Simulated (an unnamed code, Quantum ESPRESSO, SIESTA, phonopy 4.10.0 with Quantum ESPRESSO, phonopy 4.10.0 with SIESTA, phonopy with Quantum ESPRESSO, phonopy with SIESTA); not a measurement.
# KNa (Pm-3m): what a setting does to phonons from forces

Wanted: convergence of finite-displacement phonons of KNa (Pm-3m).

Program: Quantum ESPRESSO 7.5. Level of theory: DFT PBE, plane waves, GBRV ultrasoft pseudopotentials (first level). Results are calculated unless marked as measured.

This is a report of a sequence of runs, with most program output left out.

The structure was built from a prototype and need not be the compound's stable phase.

**1. Starting point**

The structure is cubic, space group Pm-3m (No. 221). Conventional cell: a = 4.696 Å, b = 4.696 Å, c = 4.696 Å, α = 90.00°, β = 90.00°, γ = 90.00°. Nearest to K lie 8 Na at 4.07 Å. Nearest to Na lie 8 K at 4.07 Å. Farther neighbours are not listed.

**2. A probe with smearing**

A cheap run with smearing and empty bands tells whether the crystal has a gap, which sets the smearing width and the k meshes later on.

This step: DFT PBE, scalar-relativistic, plane waves, PAW; PAW set soft_1 (unnamed code).

input.yaml reads:

```yaml
crystal:
  lattice:
    - [4.69587687, 0.0, 0.0]
    - [0.0, 4.69587687, 0.0]
    - [0.0, 0.0, 4.69587687]
  atoms:
    - { symbol: K, position: [0.0, 0.0, 0.0] }
    - { symbol: Na, position: [0.5, 0.5, 0.5] }
kpoints:
  mp_grid: { grid: [4, 4, 4] }
hamiltonian:
  xc: pbe
  pseudopotentials: { kind: paw, paw: { folder: soft_1 } }
scf:
  occupations: { method: gaussian, width: 0.1 }
output:
  forces: true
  stress: true
  eigenvalues: true
```

Command:

```console
dft run input.yaml --threads 2 --pin off --max-ram 5120MiB --backend cpu --events-out ev --progress --plain --runs-dir out
```

Elapsed: 0.56 s, on 2 threads of Arm Neoverse V1, shared host; peak memory 0.28 GiB.

Worked out from the results:

- pressure: 0.2896 GPa
- volume per atom: 51.77 Å³
- gap on the k-mesh: 0 eV

No gap opens on this mesh, so smearing is kept; the start stands at 0.29 GPa.

**3. Relaxing the cell, Quantum ESPRESSO PBE**

A level has its own equilibrium cell, which is sought here; levels that aren't relaxed below take the first one's cell. Plane waves with GBRV ultrasoft potentials: the basis doesn't move with the atoms and converges with the cutoff.

This step: DFT PBE, plane waves, GBRV ultrasoft pseudopotentials (Quantum ESPRESSO 7.5).

relax.py reads:

```python
import os
import numpy as np
from ase.io import read, write
from ase.calculators.espresso import Espresso, EspressoProfile
from ase.constraints import FixSymmetry
from ase.optimize import BFGS
from ase.filters import FrechetCellFilter

def calculator(label):
    return Espresso(profile=EspressoProfile(command='mpirun -n 2 pw.x -nk 2', pseudo_dir=os.path.abspath('pseudo')), directory=label,
                    pseudopotentials={'K': 'K.upf', 'Na': 'Na.upf'}, kpts=(10, 10, 10),
                    input_data=dict(ecutwfc=61.0, ecutrho=366.0, occupations='smearing', smearing='fd', degauss=0.00735, conv_thr=1e-10,
                                    mixing_beta=0.7, electron_maxstep=200, tprnfor=True, tstress=True))

atoms = read('POSCAR')
atoms.set_constraint(FixSymmetry(atoms, symprec=1e-3))
atoms.calc = calculator('relax')
opt = BFGS(FrechetCellFilter(atoms), trajectory='relax.traj')
if not opt.run(fmax=0.002, steps=80):
    raise RuntimeError('relaxation not converged')
print('cell', atoms.cell.cellpar().round(4), 'volume per atom', round(atoms.get_volume() / len(atoms), 4))
```

POSCAR reads:

```
K  Na
 1.0000000000000000
     4.6958768700000002    0.0000000000000000    0.0000000000000000
     0.0000000000000000    4.6958768700000002    0.0000000000000000
     0.0000000000000000    0.0000000000000000    4.6958768700000002
 K   Na 
   1   1
Direct
  0.0000000000000000  0.0000000000000000  0.0000000000000000
  0.5000000000000000  0.5000000000000000  0.5000000000000000
```

Command:

```console
python relax.py
```

Relaxation path:

| step | energy less that of the first step (eV) | volume (Å³) |
| --- | --- | --- |
| 1 | 0.0000 | 103.55 |
| 2 | -0.0002 | 103.70 |
| 3 | -0.0037 | 107.56 |

| conventional cell, symmetrised | before | after | change |
| --- | --- | --- | --- |
| a (Å) | 4.696 | 4.756 | +1.3 % |
| b (Å) | 4.696 | 4.756 | +1.3 % |
| c (Å) | 4.696 | 4.756 | +1.3 % |
| volume (Å³/atom) | 51.77 | 53.78 | +3.9 % |

Final coordinates:

```xyz
2
Lattice="4.7557 0.0000 0.0000 0.0000 4.7557 0.0000 0.0000 0.0000 4.7557" Properties=species:S:1:pos:R:3 pbc="T T T"
K     0.0000    0.0000    0.0000
Na    2.3779    2.3779    2.3779
```

Numbers from this step:

```yaml
volume_per_atom: 53.78 Å³
```

The cutoff is raised for this step, since the stress converges more slowly than the forces and a low one would shrink the cell.

**4. Forces on displaced atoms, Quantum ESPRESSO PBE (own cell)**

At the zone centre all cells move alike, so single atoms of the unit cell are moved, by 0.02 Å along the few directions that symmetry leaves unlike. A plane-wave run of another program serves as the yardstick of the series.

forces.py reads:

```python
import os
import numpy as np
from ase.io import read, write
from ase.calculators.espresso import Espresso, EspressoProfile
from glob import glob

def calculator(label):
    return Espresso(profile=EspressoProfile(command='mpirun -n 2 pw.x -nk 2', pseudo_dir=os.path.abspath('pseudo')), directory=label,
                    pseudopotentials={'K': 'K.upf', 'Na': 'Na.upf'}, kpts=(10, 10, 10),
                    input_data=dict(ecutwfc=45.0, ecutrho=270.0, occupations='smearing', smearing='fd', degauss=0.00735, conv_thr=1e-10,
                                    mixing_beta=0.7, electron_maxstep=200, tprnfor=True, tstress=False))

forces = []
for name in sorted(glob('POSCAR-*')):
    atoms = read(name, format='vasp')
    atoms.calc = calculator(name.replace('POSCAR', 'disp'))
    forces.append(atoms.get_forces())
    print(name, 'energy', round(atoms.get_potential_energy(), 6), 'eV  largest force', round(float(abs(forces[-1]).max()), 5), 'eV/A', flush=True)
np.save('forces.npy', np.array(forces))
```

POSCAR reads:

```
K  Na
 1.0000000000000000
     4.7557446999999993    0.0000000000000000    0.0000000000000000
     0.0000000000000000    4.7557446999999993    0.0000000000000000
     0.0000000000000000    0.0000000000000000    4.7557446999999993
 K   Na 
   1   1
Direct
  0.0000000000000000  0.0000000000000000  0.0000000000000000
  0.5000000000000000  0.5000000000000000  0.5000000000000000
```

displace.py reads:

```python
import phonopy
from phonopy.interface.calculator import read_crystal_structure, write_supercells_with_displacements

cell, info = read_crystal_structure('POSCAR', interface_mode='vasp')
ph = phonopy.Phonopy(cell, supercell_matrix=[1, 1, 1], primitive_matrix='P')
ph.generate_displacements(distance=0.02)
write_supercells_with_displacements('vasp', ph.supercell, ph.supercells_with_displacements)
ph.save('phonopy_disp.yaml')
print(len(ph.supercells_with_displacements), 'displaced supercells of', len(ph.supercell), 'atoms')
```

Command:

```console
python displace.py
python forces.py
```

Hardware: 2 MPI ranks.

The largest force component is 0.0097 eV/Å. The forces are taken at 45 Ry, well under the cutoff of the relaxation, so they carry a larger basis error.

**5. Force constants by phonopy, Quantum ESPRESSO PBE (own cell)**

Forces over shifts give the constants, symmetry fills in the rest, and the drift of the forces is removed so that the acoustic modes vanish at Γ.

phonons.py reads:

```python
import numpy as np
import phonopy

ph = phonopy.load('phonopy_disp.yaml', produce_fc=False, is_nac=False)
f = np.load('forces.npy')
ph.forces = f - f.mean(axis=1, keepdims=True)
ph.produce_force_constants()
ph.symmetrize_force_constants()
ph.run_qpoints([[0, 0, 0]])
print('THz', np.round(ph.qpoints.frequencies[0], 3))
ph.set_irreps([0, 0, 0], degeneracy_tolerance=0.05)
ph.show_irreps()
```

Command:

```console
python phonons.py
```

Worked out from the results:

| Quantity | Value |
| --- | --- |
| highest optical zone-centre mode (no LO-TO term) | 95.59 cm⁻¹ |
| lowest optical zone-centre mode | 95.59 cm⁻¹ |

No LO-TO term; unit eigenvectors of the mass-weighted matrix. The modes at Γ (shares of kinetic energy by element, %):

| mode | frequency (cm⁻¹) | symmetry | K % | Na % |
| --- | --- | --- | --- | --- |
| 1 | 0.0 | T1u | 63 | 37 |
| 2 | 0.0 | T1u | 63 | 37 |
| 3 | 0.0 | T1u | 63 | 37 |
| 4 | 95.6 | T1u | 37 | 63 |
| 5 | 95.6 | T1u | 37 | 63 |
| 6 | 95.6 | T1u | 37 | 63 |

Displacements in mode 4 (95.6 cm⁻¹), the largest set to 1:
```
K1   0.00  0.00 -0.59
Na2  0.00  0.00  1.00
```

The lowest optical mode at Γ lies at 96 cm⁻¹.

**6. Forces on displaced atoms, basis TZP**

Each added shell lets the density follow the moving atom better, at a higher cost. Strictly confined atomic orbitals (TZP) keep the basis small; forces then carry an error of the basis and a ripple from the real-space grid.

This step: DFT PBE, numerical atomic orbitals (TZP), PseudoDojo norm-conserving pseudopotentials converted to PSML (SIESTA 5.4.2).

forces.py reads:

```python
import os
import numpy as np
from ase.io import read, write
from ase.units import Rydberg
from ase.calculators.siesta import Siesta
from ase.calculators.siesta.parameters import Species
from glob import glob

def calculator(label):
    return Siesta(label='siesta', directory=label, command='mpirun -n 2 siesta < PREFIX.fdf > PREFIX.out', xc='PBE', basis_set='TZP',
                  energy_shift=0.02 * Rydberg, mesh_cutoff=800 * Rydberg, spin='non-polarized', pseudo_path=os.path.abspath('pseudo'), symlink_pseudos=True,
                  species=[Species(symbol=e, basis_set='TZP', pseudopotential=e + '.psml') for e in ['K', 'Na']],
                  fdf_arguments={'kgrid.MonkhorstPack': ['10 0 0 0.0', '0 10 0 0.0', '0 0 10 0.0'], 'SCF.DM.Tolerance': 1e-6, 'MaxSCFIterations': 200, 'SCF.MustConverge': True,
                                 'ElectronicTemperature': '0.1 eV', 'SCF.Mixer.Weight': 0.2, 'SCF.Mixer.History': 8, 'Diag.ParallelOverK': True,
                                 'Grid.CellSampling': ['0.5 0.5 0.0', '0.5 0.0 0.5', '0.0 0.5 0.5']})

forces = []
for name in sorted(glob('POSCAR-*')):
    atoms = read(name, format='vasp')
    atoms.calc = calculator(name.replace('POSCAR', 'disp'))
    forces.append(atoms.get_forces())
    print(name, 'energy', round(atoms.get_potential_energy(), 6), 'eV  largest force', round(float(abs(forces[-1]).max()), 5), 'eV/A', flush=True)
np.save('forces.npy', np.array(forces))
```

POSCAR is that of step 4.

displace.py is that of step 4.

Command:

```console
python displace.py
python forces.py
```

Hardware: 2 MPI ranks.

The largest force component is 0.014 eV/Å.

**7. Force constants by phonopy, basis TZP**

phonons.py is that of step 5.

Command:

```console
python phonons.py
```

The highest optical mode goes from 96 cm⁻¹ in the first run to 115 cm⁻¹ in the same cell.

**8. The two compared: Quantum ESPRESSO PBE GBRV ultrasoft 45 (own cell) and SIESTA PBE TZP**

Both runs label their modes, so like is set beside like.

Worked out from the results:

- root-mean-square difference: 19.89 cm⁻¹
- largest difference: 19.89 cm⁻¹

Optical modes, paired by symmetry label. Frequencies side by side, by row:

| q (reciprocal lattice) | mode | Quantum ESPRESSO PBE GBRV ultrasoft 45 (own cell) (cm⁻¹) | SIESTA PBE TZP (cm⁻¹) |
| --- | --- | --- | --- |
| 0 0 0 | 4 | 95.59 | 115.5 |
| 0 0 0 | 5 | 95.59 | 115.5 |
| 0 0 0 | 6 | 95.59 | 115.5 |

The largest difference on the solved modes is 19.9 cm⁻¹, 21 % of the first level's highest frequency, on a mode that goes from 96 to 115 cm⁻¹.

**9. Displaced cells, basis SZ**

Strictly confined atomic orbitals (SZ) keep the basis small; forces then carry an error of the basis and a ripple from the real-space grid.

This step: DFT PBE, numerical atomic orbitals (SZ), PseudoDojo norm-conserving pseudopotentials converted to PSML (SIESTA 5.4.2).

forces.py: that of step 6 with these lines changed.

```diff
@@ -9,5 +9,5 @@
 def calculator(label):
-    return Siesta(label='siesta', directory=label, command='mpirun -n 2 siesta < PREFIX.fdf > PREFIX.out', xc='PBE', basis_set='TZP',
+    return Siesta(label='siesta', directory=label, command='mpirun -n 2 siesta < PREFIX.fdf > PREFIX.out', xc='PBE', basis_set='SZ',
                   energy_shift=0.02 * Rydberg, mesh_cutoff=800 * Rydberg, spin='non-polarized', pseudo_path=os.path.abspath('pseudo'), symlink_pseudos=True,
-                  species=[Species(symbol=e, basis_set='TZP', pseudopotential=e + '.psml') for e in ['K', 'Na']],
+                  species=[Species(symbol=e, basis_set='SZ', pseudopotential=e + '.psml') for e in ['K', 'Na']],
                   fdf_arguments={'kgrid.MonkhorstPack': ['10 0 0 0.0', '0 10 0 0.0', '0 0 10 0.0'], 'SCF.DM.Tolerance': 1e-6, 'MaxSCFIterations': 200, 'SCF.MustConverge': True,
```

POSCAR is that of step 6.

displace.py is that of step 6.

Command:

```console
python displace.py
python forces.py
```

The largest force component is 0.010 eV/Å.

**10. Force constants by phonopy, basis SZ**

phonons.py is that of step 7.

Command:

```console
python phonons.py
```

The highest optical mode goes from 95.6 cm⁻¹ in the first run to 98.3 cm⁻¹ in the same cell.

**11. Side by side: Quantum ESPRESSO PBE GBRV ultrasoft 45 (own cell) and SIESTA PBE SZ**

Modes are paired by rank here, not by symmetry.

Worked out from the results:

| Item | Value |
| --- | --- |
| root-mean-square difference | 2.72 cm⁻¹ |
| largest difference | 2.72 cm⁻¹ |

Mode numbers are those of the first run; the acoustic modes at Γ are left out. Frequencies side by side, by row:

| q (reciprocal lattice) | mode | Quantum ESPRESSO PBE GBRV ultrasoft 45 (own cell) (cm⁻¹) | SIESTA PBE SZ (cm⁻¹) |
| --- | --- | --- | --- |
| 0 0 0 | 4 | 95.59 | 98.31 |
| 0 0 0 | 5 | 95.59 | 98.31 |
| 0 0 0 | 6 | 95.59 | 98.31 |

The largest difference on the solved modes is 2.7 cm⁻¹, 2.8 % of the first level's highest frequency.

**12. Displaced cells, basis SZP**

Strictly confined atomic orbitals (SZP) keep the basis small; forces then carry an error of the basis and a ripple from the real-space grid.

This step: DFT PBE, numerical atomic orbitals (SZP), PseudoDojo norm-conserving pseudopotentials converted to PSML (SIESTA 5.4.2).

forces.py: that of step 9 with these lines changed.

```diff
@@ -9,5 +9,5 @@
 def calculator(label):
-    return Siesta(label='siesta', directory=label, command='mpirun -n 2 siesta < PREFIX.fdf > PREFIX.out', xc='PBE', basis_set='SZ',
+    return Siesta(label='siesta', directory=label, command='mpirun -n 2 siesta < PREFIX.fdf > PREFIX.out', xc='PBE', basis_set='SZP',
                   energy_shift=0.02 * Rydberg, mesh_cutoff=800 * Rydberg, spin='non-polarized', pseudo_path=os.path.abspath('pseudo'), symlink_pseudos=True,
-                  species=[Species(symbol=e, basis_set='SZ', pseudopotential=e + '.psml') for e in ['K', 'Na']],
+                  species=[Species(symbol=e, basis_set='SZP', pseudopotential=e + '.psml') for e in ['K', 'Na']],
                   fdf_arguments={'kgrid.MonkhorstPack': ['10 0 0 0.0', '0 10 0 0.0', '0 0 10 0.0'], 'SCF.DM.Tolerance': 1e-6, 'MaxSCFIterations': 200, 'SCF.MustConverge': True,
```

POSCAR is that of step 9.

displace.py is that of step 9.

Command:

```console
python displace.py
python forces.py
```

The largest force component is 0.015 eV/Å.

**13. Force constants by phonopy, basis SZP**

phonons.py is that of step 10.

Command:

```console
python phonons.py
```

The highest optical mode goes from 96 cm⁻¹ in the first run to 119 cm⁻¹ in the same cell.

**14. The two compared: Quantum ESPRESSO PBE GBRV ultrasoft 45 (own cell) and SIESTA PBE SZP**

Numbers from this step:

* root-mean-square difference: 23.51 cm⁻¹
* largest difference: 23.51 cm⁻¹

Optical modes, paired by symmetry label. Frequencies side by side, by row:

| q (reciprocal lattice) | mode | Quantum ESPRESSO PBE GBRV ultrasoft 45 (own cell) (cm⁻¹) | SIESTA PBE SZP (cm⁻¹) |
| --- | --- | --- | --- |
| 0 0 0 | 4 | 95.59 | 119.1 |
| 0 0 0 | 5 | 95.59 | 119.1 |
| 0 0 0 | 6 | 95.59 | 119.1 |

The largest difference on the solved modes is 23.5 cm⁻¹, 25 % of the first level's highest frequency, on a mode that goes from 96 to 119 cm⁻¹.

**15. Forces on displaced atoms, basis DZ**

Strictly confined atomic orbitals (DZ) keep the basis small; forces then carry an error of the basis and a ripple from the real-space grid.

This step: DFT PBE, numerical atomic orbitals (DZ), PseudoDojo norm-conserving pseudopotentials converted to PSML (SIESTA 5.4.2).

forces.py: that of step 12 with these lines changed.

```diff
@@ -9,5 +9,5 @@
 def calculator(label):
-    return Siesta(label='siesta', directory=label, command='mpirun -n 2 siesta < PREFIX.fdf > PREFIX.out', xc='PBE', basis_set='SZP',
+    return Siesta(label='siesta', directory=label, command='mpirun -n 2 siesta < PREFIX.fdf > PREFIX.out', xc='PBE', basis_set='DZ',
                   energy_shift=0.02 * Rydberg, mesh_cutoff=800 * Rydberg, spin='non-polarized', pseudo_path=os.path.abspath('pseudo'), symlink_pseudos=True,
-                  species=[Species(symbol=e, basis_set='SZP', pseudopotential=e + '.psml') for e in ['K', 'Na']],
+                  species=[Species(symbol=e, basis_set='DZ', pseudopotential=e + '.psml') for e in ['K', 'Na']],
                   fdf_arguments={'kgrid.MonkhorstPack': ['10 0 0 0.0', '0 10 0 0.0', '0 0 10 0.0'], 'SCF.DM.Tolerance': 1e-6, 'MaxSCFIterations': 200, 'SCF.MustConverge': True,
```

POSCAR is that of step 12.

displace.py is that of step 12.

Command:

```console
python displace.py
python forces.py
```

The largest force component is 0.019 eV/Å.

**16. Force constants by phonopy, basis DZ**

phonons.py is that of step 13.

Command:

```console
python phonons.py
```

The highest optical mode goes from 96 cm⁻¹ in the first run to 133 cm⁻¹ in the same cell.

**17. The two compared: Quantum ESPRESSO PBE GBRV ultrasoft 45 (own cell) and SIESTA PBE DZ**

Worked out from the results:

| Item | Value |
| --- | --- |
| root-mean-square difference | 37.64 cm⁻¹ |
| largest difference | 37.64 cm⁻¹ |

(Part 1 of 2 ends here.)

[Host names and launcher messages were left out of these logs when they were recorded.]

[Logs are printed without paths, hosts, clocks, repeated set-up lines and the standing remarks that a program may print on its own settings, such as how far it seeks lower states.]

[Hosts, paths, dates, database ids (printed as entryN), source tags and the programs' standing remarks are cut or masked in the printed files.]
